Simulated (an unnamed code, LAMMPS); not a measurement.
# Aqueous H3O+ and Cl-, 0.8 mol of acid per kg of water at 280 K (206 atoms): cheaper and dearer calculations compared, part 3 of 3

Aim: see how far forces, energy, pressure and gap of aqueous H3O+ and Cl-, 0.8 mol of acid per kg of water at 280 K (206 atoms) move when the settings change, and what each change costs. A setting counts as converged where the r.m.s. difference of forces stays under 1 % of the r.m.s. force.

unnamed code; Kohn-Sham DFT, PBE+D4, PAW (set soft_2), plane waves.

The cell: 68 O, 137 H and 1 Cl. The network of contacts between molecules at the start is that of the classical potential that made the cell. The density was typed from a rule of thumb and may lie off the real one at this temperature. Only the Γ point is sampled in the main run, in a cell whose shortest periodic width is 13 Å.

So far. Step 10 (Cutoff 600 eV): Forces differ from the reference by 8.4 meV/Å r.m.s., 1.6 % of their size, over a tolerance of 1 %; the energy by -4.6 meV/atom and the pressure by -0.059 GPa. It took 38 s and 9 cycles; the reference's time can't be set against it, since the two runs asked for unlike analyses. This is the tighter run, so the reference isn't converged in this setting (nor is this run shown to be).

**13. What the reference run shows**

The comparisons rest on this run, so its electronic structure is set out here.

Neighbours are counted within 1.21 Å (H-O).

Length of the force by element and coordination:

| element | coordination | atoms | mean length of the force (eV/Å) | spread | least | most |
| --- | --- | --- | --- | --- | --- | --- |
| Cl | all | 1 | 0.168 | 0 | 0.168 | 0.168 |
| H | all | 137 | 0.888 | 0.339 | 0.166 | 2.60 |
| O | all | 68 | 0.734 | 0.353 | 0.123 | 1.96 |
| O | 2 | 67 | 0.716 | 0.322 | 0.123 | 1.70 |
| O | 3 | 1 | 1.96 | 0 | 1.96 | 1.96 |

Löwdin charges by element and coordination (they lack the spilled electrons, 0.029 e an atom on average):

| element | coordination | atoms | mean charge (e) | spread | least | most |
| --- | --- | --- | --- | --- | --- | --- |
| Cl | all | 1 | -0.502 | 0 | -0.502 | -0.502 |
| H | all | 137 | 0.389 | 0.0127 | 0.358 | 0.448 |
| O | all | 68 | -0.689 | 0.0368 | -0.757 | -0.470 |
| O | 2 | 67 | -0.692 | 0.0255 | -0.757 | -0.639 |
| O | 3 | 1 | -0.470 | 0 | -0.470 | -0.470 |

States in the cell by windows of 1 eV, zero at the Fermi level; the larger projections on atomic orbitals stand beside the total:

| from (eV) | to (eV) | total | O p | H s |
| --- | --- | --- | --- | --- |
| -10 | -9 | 4.0 | 2.9 | 1.0 |
| -9 | -8 | 4.7 | 3.2 | 1.4 |
| -8 | -7 | 62.2 | 42.7 | 18.3 |
| -7 | -6 | 65.9 | 46.0 | 18.9 |
| -6 | -5 | 1.8 | 1.3 | 0.4 |
| -5 | -4 | 34.6 | 26.8 | 3.8 |
| -4 | -3 | 50.3 | 41.0 | 3.9 |
| -3 | -2 | 48.7 | 42.1 | 1.9 |
| -2 | -1 | 95.0 | 88.7 | 0.6 |
| -1 | 0 | 46.2 | 45.4 | 0.2 |
| 0 | 1 | 0.7 | 0.7 | 0.0 |
| 1 | 3 | 0.0 | 0.0 | 0.0 |
| 3 | 4 | 1.5 | 0.0 | 1.0 |
| 4 | 5 | 2.1 | 0.1 | 1.3 |

With fixed occupations the program's Fermi level is the highest filled level; weight inside the gap is the broadening of levels at its edges.

Between -23 and -10 eV lie 138 more states.

The levels nearest the highest filled one (over half full), pooled over k-points and spins:

| level less the highest filled one (eV) | occupation |
| --- | --- |
| -0.404 | 2 |
| -0.398 | 2 |
| -0.376 | 2 |
| -0.307 | 2 |
| -0.305 | 2 |
| 0 | 2 |
| 3.98 | 0 |
| 4.96 | 0 |
| 5.26 | 0 |
| 5.27 | 0 |
| 5.38 | 0 |
| 5.40 | 0 |

ELF in the ac plane at fractional y = 0.117, with atoms of H and O and Cl within 0.2 Å of it. It is the smooth field of the valence electrons, not physical close to the nuclei.

Values in units of 1e-1, 13 rows by 16 columns, each cell a mean:
```
1.5 2.0 0.9 1.0 0.7 0.1 0.2 0.2 0.9 2.6 2.3 4.1 1.9 3.4 6.5 8.3
1.2 0.1 1.1 4.0 3.3 0.4 0.0 0.2 3.0 6.9 4.1 0.8 0.3 4.7 6.9 6.8
2.5 0.4 0.3 1.2 0.6 0.4 0.7 0.2 2.4 4.9 1.5 0.2 0.0 0.6 3.2 6.2
7.5 2.3 0.1 0.0 0.2 2.4 2.6 0.4 1.4 1.2 0.2 0.0 0.1 0.4 4.5 6.8
4.9 1.2 0.1 0.6 2.1 2.6 1.7 0.1 0.7 1.0 0.4 0.6 3.0 3.0 5.1 6.6
0.2 0.0 0.1 2.9 6.9 6.6 1.6 0.6 5.2 7.3 5.3 2.3 8.5 5.9 2.6 0.4
0.1 0.1 0.1 2.0 6.4 4.8 0.6 0.7 5.4 6.5 7.5 1.5 1.9 1.9 0.6 0.1
1.8 0.5 0.1 0.1 0.5 0.6 0.2 0.1 1.4 3.1 3.1 0.8 0.0 0.1 0.2 1.2
7.0 3.5 0.2 0.2 1.3 1.4 0.2 0.0 0.1 0.1 0.1 0.0 0.0 0.1 3.1 6.9
8.1 3.5 0.2 2.2 6.5 7.0 1.7 1.3 0.8 0.5 1.5 0.3 0.0 0.1 2.8 6.6
4.5 5.0 3.0 5.0 7.9 7.7 3.3 1.8 2.2 2.1 6.4 1.5 0.0 0.0 0.2 1.3
8.2 7.3 7.9 2.5 3.3 2.8 0.6 0.2 0.7 0.6 1.7 0.5 0.3 0.0 0.2 3.7
6.8 8.1 6.7 1.4 0.1 0.1 0.1 0.1 0.0 0.1 0.5 2.3 2.7 0.3 1.3 2.6
```
Columns run along a (12.7 Å), rows up along c (12.7 Å). Atoms in or near the plane, at fractional coordinates: H at (0.24, 0.16), H at (0.77, 0.57), O at (0.98, 0.71), H at (0.92, 0.66), H at (0.95, 0.78), O at (0.58, 0.51), O at (0.91, 0.90), H at (0.95, 0.96), H at (0.02, 0.23), Cl at (0.08, 0.08).

Valence density in the ac plane at fractional y = 0.117, with atoms of H and O and Cl within 0.2 Å of it. It is the smooth field of the valence electrons, not physical close to the nuclei.

Values in e/Å³, 13 rows by 16 columns, each cell a mean:
```
0.1 0.1 0.1 0.1 0.0 0.0 0.0 0.0 0.0 0.1 0.1 0.2 0.1 0.3 1.7 1.2
0.1 0.0 0.0 0.1 0.1 0.0 0.0 0.0 0.1 0.6 0.3 0.1 0.0 0.5 3.3 1.5
0.2 0.0 0.0 0.0 0.0 0.0 0.0 0.0 0.1 0.4 0.1 0.0 0.0 0.0 0.3 0.8
2.0 0.1 0.0 0.0 0.0 0.1 0.1 0.0 0.1 0.1 0.0 0.0 0.0 0.0 0.4 3.8
0.5 0.0 0.0 0.0 0.1 0.1 0.1 0.0 0.1 0.1 0.0 0.0 0.2 0.2 0.4 1.1
0.0 0.0 0.0 0.1 1.1 0.8 0.1 0.0 0.3 1.6 0.4 0.1 0.8 0.7 0.1 0.0
0.0 0.0 0.0 0.1 0.7 0.5 0.0 0.0 0.7 3.8 0.9 0.1 0.1 0.1 0.0 0.0
0.1 0.0 0.0 0.0 0.0 0.0 0.0 0.0 0.1 0.2 0.1 0.0 0.0 0.0 0.0 0.1
2.2 0.2 0.0 0.0 0.1 0.1 0.0 0.0 0.0 0.0 0.0 0.0 0.0 0.0 0.1 1.7
1.9 0.2 0.0 0.1 1.2 1.4 0.1 0.0 0.0 0.0 0.0 0.0 0.0 0.0 0.1 1.1
0.3 0.3 0.1 0.3 2.3 2.3 0.2 0.1 0.1 0.1 0.2 0.0 0.0 0.0 0.0 0.1
0.9 1.4 0.7 0.1 0.2 0.1 0.0 0.0 0.0 0.0 0.1 0.0 0.0 0.0 0.0 0.1
0.6 1.0 0.5 0.0 0.0 0.0 0.0 0.0 0.0 0.0 0.0 0.1 0.1 0.0 0.0 0.1
```
Columns run along a (12.7 Å), rows up along c (12.7 Å). Atoms in or near the plane, at fractional coordinates: H at (0.24, 0.16), H at (0.77, 0.57), O at (0.98, 0.71), H at (0.92, 0.66), H at (0.95, 0.78), O at (0.58, 0.51), O at (0.91, 0.90), H at (0.95, 0.96), H at (0.02, 0.23), Cl at (0.08, 0.08).

Mean Löwdin charges: Cl -0.50, H +0.39, O -0.69 e (they miss 1.1 % of the electrons, so they add up to more than the cell's charge). The largest share in the top eV of filled states is O p (99 % of the projected weight), and in the lowest eV of empty states H s (71 % of the projected weight).

**14. Distances and neighbours**

Bonds and neighbours are counted at the geometry of the runs.

Density 1.01 g/cm³, 10.04 Å³ an atom.

g(r), total and by pair (bins of 0.2 Å):

| r (Å) | total | H-H | H-O | H-Cl | O-O | O-Cl | Cl-Cl |
| --- | --- | --- | --- | --- | --- | --- | --- |
| 0.90 | 2.81 | 0.00 | 6.40 | 0.00 | 0.00 | 0.00 | 0.00 |
| 1.10 | 2.51 | 0.00 | 5.70 | 0.00 | 0.00 | 0.00 | 0.00 |
| 1.30 | 0.00 | 0.00 | 0.00 | 0.00 | 0.00 | 0.00 | 0.00 |
| 1.50 | 0.11 | 0.07 | 0.18 | 0.00 | 0.00 | 0.00 | 0.00 |
| 1.70 | 1.60 | 2.32 | 1.30 | 0.00 | 0.00 | 0.00 | 0.00 |
| 1.90 | 0.62 | 0.21 | 1.19 | 0.00 | 0.00 | 0.00 | 0.00 |
| 2.10 | 0.63 | 1.09 | 0.31 | 2.73 | 0.00 | 0.00 | 0.00 |
| 2.30 | 0.64 | 1.14 | 0.22 | 5.71 | 0.00 | 0.00 | 0.00 |
| 2.50 | 0.70 | 1.32 | 0.17 | 0.00 | 0.38 | 0.00 | 0.00 |
| 2.70 | 0.79 | 0.85 | 0.31 | 0.00 | 2.53 | 0.00 | 0.00 |
| 2.90 | 0.80 | 0.60 | 0.69 | 0.00 | 2.10 | 0.00 | 0.00 |
| 3.10 | 0.98 | 0.65 | 1.34 | 0.00 | 0.88 | 2.56 | 0.00 |
| 3.30 | 1.25 | 0.90 | 1.71 | 0.00 | 0.78 | 5.64 | 0.00 |
| 3.50 | 1.10 | 1.03 | 1.29 | 1.49 | 0.67 | 0.00 | 0.00 |
| 3.70 | 1.15 | 1.27 | 1.11 | 1.31 | 0.78 | 0.00 | 0.00 |
| 3.90 | 1.06 | 1.18 | 0.92 | 2.00 | 1.14 | 0.77 | 0.00 |
| 4.10 | 1.12 | 1.15 | 1.13 | 1.04 | 1.07 | 0.00 | 0.00 |
| 4.30 | 1.06 | 1.01 | 1.08 | 1.96 | 1.11 | 1.34 | 0.00 |
| 4.50 | 1.01 | 0.98 | 0.96 | 0.60 | 1.33 | 0.60 | 0.00 |
| 4.70 | 0.95 | 0.94 | 0.94 | 0.00 | 1.11 | 1.62 | 0.00 |
| 4.90 | 1.04 | 1.12 | 0.95 | 2.00 | 0.98 | 1.00 | 0.00 |
| 5.10 | 0.97 | 1.01 | 0.89 | 1.60 | 1.11 | 2.33 | 0.00 |
| 5.30 | 0.96 | 0.99 | 0.98 | 0.42 | 0.80 | 1.28 | 0.00 |
| 5.50 | 0.97 | 0.91 | 1.08 | 0.60 | 0.81 | 0.81 | 0.00 |
| 5.70 | 0.98 | 0.93 | 1.08 | 0.73 | 0.84 | 0.36 | 0.00 |
| 5.90 | 0.95 | 0.95 | 0.96 | 1.21 | 0.91 | 0.34 | 0.00 |
| 6.10 | 0.92 | 0.89 | 0.92 | 1.44 | 0.93 | 1.63 | 0.00 |
| 6.30 | 0.98 | 1.05 | 0.91 | 0.91 | 1.04 | 0.30 | 0.00 |

Bonds by pair of elements; cutoffs follow the first minimum of g(r), held within bounds set by covalent radii, and pairs that aren't listed don't count as bonded:

| pair A-B | cutoff (Å) | bonds | mean length (Å) | spread (Å) | shortest (Å) | B about A | A about B |
| --- | --- | --- | --- | --- | --- | --- | --- |
| H-O | 1.21 | 137 | 1 | 0.004 | 0.961 | 1 | 2.02 |

How many atoms have how many bonded neighbours:

| element | mean | 0 | 1 | 2 | 3 |
| --- | --- | --- | --- | --- | --- |
| Cl | 0 | 1 | 0 | 0 | 0 |
| H | 1 | 0 | 137 | 0 | 0 |
| O | 2.02 | 0 | 0 | 67 | 1 |

Bond angles, per cent of each kind in bins of 5°:

| angle (°) | H-O-H |
| --- | --- |
| 100–105 | 1.4 |
| 105–110 | 97.1 |
| 110–115 | 1.4 |

Bond angles (no mean is given where the spread exceeds 20°):

| angle | count | mean (°) | spread (°) |
| --- | --- | --- | --- |
| H-O-H | 70 | 109 | 0.8 |

Hydrogen bonds between water molecules (O–O under 3.5 Å, H–O···O angle under 30°):

| hydrogen bonds to other water | molecules |
| --- | --- |
| 0 | 0 |
| 1 | 0 |
| 2 | 6 |
| 3 | 23 |
| 4 | 33 |
| 5 | 5 |

First shells of the ions:

| ion | count | shell | mean number |
| --- | --- | --- | --- |
| Cl | 1 | H within 2.9 A | 7 |

With the cutoffs above, all H atoms have 1 and 99 % of O atoms have 2 bonded neighbours. The H-O-H angle averages 109° with a spread of 0.8°. The 67 water molecules hold 3.55 hydrogen bonds each to other water on average, with a mean O–O distance of 2.83 Å. Ion shells in this frame: Cl 7.0 (H within 2.9 Å).

The surroundings of H160, picked at random, nearest first, numbered as they follow in the input and with coordinates relative to it.

| atom | x | y | z | distance (Å) | bonds | Löwdin charge (e) | Fx | Fy | Fz (eV/Å) |
| --- | --- | --- | --- | --- | --- | --- | --- | --- | --- |
| H160 | 0.00 | 0.00 | 0.00 | 0.00 | 1 | 0.37 | -0.44 | -0.17 | -0.12 |
| O158 | 0.50 | -0.31 | 0.81 | 1.00 | 2 | -0.70 | -0.50 | -0.13 | 0.82 |
| H159 | -0.14 | -0.48 | 1.56 | 1.63 | 1 | 0.38 | 0.48 | 0.18 | -0.78 |
| O83 | -0.88 | 0.36 | -1.39 | 1.68 | 2 | -0.73 | 0.31 | 0.68 | 0.39 |
| H16 | 1.68 | -0.19 | -0.49 | 1.76 | 1 | 0.39 | 0.94 | -0.34 | -0.82 |
| H123 | -1.01 | 1.59 | 0.41 | 1.93 | 1 | 0.40 | -0.68 | 0.91 | 0.20 |
| H84 | -1.60 | -0.34 | -1.43 | 2.17 | 1 | 0.38 | -0.02 | -0.10 | -0.25 |
| H85 | -0.80 | 0.81 | -2.28 | 2.55 | 1 | 0.39 | 0.14 | -0.58 | 0.56 |
| H73 | 2.02 | -0.10 | 1.68 | 2.63 | 1 | 0.39 | 0.57 | 0.70 | 0.17 |
| O14 | 2.36 | -0.16 | -1.21 | 2.66 | 2 | -0.66 | -0.61 | -0.63 | -0.26 |

The column of bonds counts only the pairs H-O within 1.21 Å; other neighbours, such as metal atoms beside each other in a compound, aren't counted, and periodic images can show an atom twice.

**15. What came out**

- free energy per atom: -203.2781 eV/atom
- pressure: -2.187 GPa
- r.m.s. force component: 0.523 eV/Å
- gap (highest filled to lowest empty level): 3.975 eV
- wall time of the 9 DFT runs: 9.4 min

What this shows: Tightening the reference moves its forces by 1.6 % with a cutoff of 600 eV and 0.069 % with the k-mesh 2×2×2, so it isn't converged in the basis. Of the other numerical variants, cutoff 250 eV (26 %) lies over 1 %. Among the changes of functional, dispersion, potentials or spin set against this reference, functional r2SCAN+D4 (500 eV) moves the forces most, by 265 meV/Å r.m.s. (51 %).

The highest filled and lowest empty levels differ by 3.98 eV (at Γ alone); a semilocal functional tends to put such gaps too low. In a disordered cell it changes from sample to sample and from frame to frame. With the cutoffs above, all H atoms have 1 and 99 % of O atoms have 2 bonded neighbours. The 67 water molecules hold 3.55 hydrogen bonds each to other water on average, with a mean O–O distance of 2.83 Å.

What to keep in mind: The force components of 0.52 eV/Å r.m.s. reflect the temperature of the frame as well as the gap between the generating potential and DFT, above all in bond lengths inside molecules. The pressure of -2.2 GPa is that of one thermal frame, in which the classical model's bond lengths enter as well as the volume, without the kinetic term and with the strain of bonds inside molecules.

Measured cost of this study's runs, whether or not they are used above (H137ClO68, 206 atoms), on shared hosts:

| program | run | level | k-mesh | cutoff | hardware | wall time |
| --- | --- | --- | --- | --- | --- | --- |
| unnamed code | SCF and DOS | PBE+D4 | 1×1×1 | 420 eV | 8 threads of Arm Neoverse V2 | 26 s |
| unnamed code | SCF and DOS | r2SCAN+D4 | 1×1×1 | 500 eV | 8 threads of Arm Neoverse V2 | 51 s |
| unnamed code | SCF and DOS | PBE+D3(BJ) | 1×1×1 | 420 eV | 8 threads of Arm Neoverse V2 | 24 s |
| unnamed code | SCF and DOS (altered settings) | PBE+D4 | 1×1×1 | 250 eV | 8 threads of Arm Neoverse V2 | 16 s |
| unnamed code | SCF and DOS | PBE+D4 | 1×1×1 | 930 eV | 8 threads of Arm Neoverse V2 | 84 s |
| unnamed code | SCF and DOS | PBE+D4 | 2×2×2 | 420 eV | 8 threads of Arm Neoverse V2 | 4.2 min |
| unnamed code | SCF and DOS | BLYP+D4 | 1×1×1 | 420 eV | 8 threads of Arm Neoverse V2 | 49 s |
| unnamed code | SCF and DOS | PBE+D4 | 1×1×1 | 600 eV | 8 threads of Arm Neoverse V2 | 38 s |
| unnamed code | SCF and DOS | revPBE+D4 | 1×1×1 | 420 eV | 8 threads of Arm Neoverse V2 | 24 s |

[Logs are printed without paths, hosts, clocks, repeated set-up lines and the standing remarks that a program may print on its own settings, such as how far it seeks lower states.]

[Hosts, paths, dates, database ids (printed as entryN), source tags and the programs' standing remarks are cut or masked in the printed files.]
